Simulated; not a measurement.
Records of electronic-structure calculations.

```
! title: Lattice dynamics of LiBr (model cell, started as zinc blende)
! method: DFT PBEsol, scalar-relativistic, plane waves, PAW
! program: unnamed code
! settings of one run: cutoff 420 eV, 8×8×8 k-mesh, 4×4×4 q-mesh, fixed occupations
! cost: 4 runs, 67 s in all on 4 threads of Arm Neoverse V2, shared host (the runs of this entry)
! notes: The structure was built from a prototype and need not be the compound’s stable phase. The program’s warnings: phonon interpolation lacks quadrupole term. The program warns that the interpolation holds no quadrupole term, so branches close to Γ can be off in this crystal. The starting cell was built on a prototype and not taken from a measurement, so the phase need not exist. With the macroscopic field of the longitudinal modes the top of the zone-centre spectrum lies at 377 cm⁻¹, against 291 cm⁻¹ without it. Averaged over orientations, the strongest Raman line at 532 nm and 300 K is at 291 cm⁻¹, among the modes without the field; [rest of the remark cut]
! space group after relaxation (within 0.01 Å): F-43m
! volume per atom: 24.5 Å³
! gap on the k-mesh: 4.86 eV
! highest optical mode at the zone centre (no LO-TO term): 291 cm⁻¹
! top of the zone-centre spectrum with the field: 377 cm⁻¹
! lowest optical zone-centre mode: 291 cm⁻¹
! mean high-frequency dielectric constant: 2.84
! mean static dielectric constant: 4.76
! largest Born charge (third of the trace): 1.02 e
! lowest mode on the q mesh (acoustic modes at Γ apart): 29.1 cm⁻¹
! highest frequency on the path or at a solved wavevector: 377 cm⁻¹
! zero-point energy per atom: 35.3 meV
! heat capacity at 300 K: 22.7 J/(mol atoms K)
! vibrational entropy at 300 K: 36.0 J/(mol atoms K)
! Debye temperature (second moment): 422 K
! imaginary modes on the 4×4×4 q mesh: none
CELL_PARAMETERS angstrom
0.00000 2.90348 2.90348
2.90348 0.00000 2.90348
2.90348 2.90348 0.00000
ATOMIC_POSITIONS crystal
Li 0.00000 0.00000 0.00000
Br 0.25000 0.25000 0.25000
```

[Logs are printed without paths, hosts, clocks, repeated set-up lines and the standing remarks that a program may print on its own settings, such as how far it seeks lower states.]

[Hosts, paths, dates, database ids (printed as entryN), source tags and the programs' standing remarks are cut or masked in the printed files.]
